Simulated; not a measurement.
System: SnS2/SnS2/SnS2 (1T multilayer).

The cell holds 9 atoms: 3 Sn and 6 S. Cell: a = 3.669 Å, b = 3.669 Å, c = 52.400 Å, α = 90.0°, β = 90.0°, γ = 120.0°. Regions: layer 1 (SnS2), 3 atoms (1 Sn and 2 S); layer 2 (SnS2), 3 atoms (1 Sn and 2 S); layer 3 (SnS2), 3 atoms (1 Sn and 2 S). Vacuum lies along c.

```xyz
9
Lattice="3.6694 0.0000 0.0000 -1.8347 3.1778 0.0000 0.0000 0.0000 52.4000" Properties=species:S:1:pos:R:3
Sn    0.0000    0.0000   20.3813
S     0.0000    2.1185   21.8602
S     1.8347    1.0593   18.9000
Sn    0.0000    0.0000   26.2000
S     0.0000    2.1185   27.6780
S     1.8347    1.0593   24.7220
Sn    0.0000    0.0000   32.0187
S     0.0000    2.1185   33.5000
S     1.8347    1.0593   30.5398
```

The structure was relaxed with PBE-D3(BJ). At the settings of the band run the largest force is still 0.09 eV/Å. The runs that relaxed it are not among those shown.

Gaps computed with an electronic-structure code without a self-energy: PBE 1.47 eV, PBE+SOC 1.47 eV and HSE06 2.33 eV.

**Question.** Estimate the G0W0@PBE gap with 6×6×1 mesh, 812 empty bands, screening to 70 eV, PAW set soft_1 files.

About 2.37 eV: on its mesh the run moves the gap from 1.53 eV by +0.90 eV, and the mesh misses the edges by 0.06 eV. Among the scalar-relativistic levels given, HSE06 is nearest (−0.04 eV). Bands and cutoff are finite, so the gap is not at the basis limit. The miss can reach some tenths of an eV and take either sign; the mesh is an error of its own. The mesh in the plane is coarse for a sheet; gap and any exciton binding can still move on denser ones. The many-body steps are scalar-relativistic: spin-orbit coupling is not in them.

Wall times in the study that this comes from, which may hold more runs than are used here (SnS2, 9 atoms, k-mesh 6×6×1, cutoff 420 eV), all on 1 × NVIDIA H100 80GB HBM3 (shared by up to 6 runs) with 3 threads of AMD EPYC 7R13 (Zen 3), shared host:

| run | level | empty bands | screening cutoff | frequencies | wall time |
| --- | --- | --- | --- | --- | --- |
| SCF and bands | PBE | – | – | – | 10 s |
| G0W0 | PBE | 812 | 70 eV | contour deformation | 70 s |
| SCF and bands | HSE06 | – | – | – | 50 s |
| SCF and bands | PBE, spin-orbit | – | – | – | 9.7 s |

[Paths, hosts, dates, memory and timing lines, banners, echoed tables and standing remarks are left out of the program output.]

[Logs are printed without paths, hosts, clocks, repeated set-up lines and the standing remarks that a program may print on its own settings, such as how far it seeks lower states.]

[Runs of the session that timed out or met a known fault of the program may be left out.]

[Cells called generated may have been cut or substituted from an entry of the Crystallography Open Database or the Materials Project.]

[Hosts, paths, dates, database ids (printed as entryN), source tags and the programs' standing remarks are cut or masked in the printed files.]
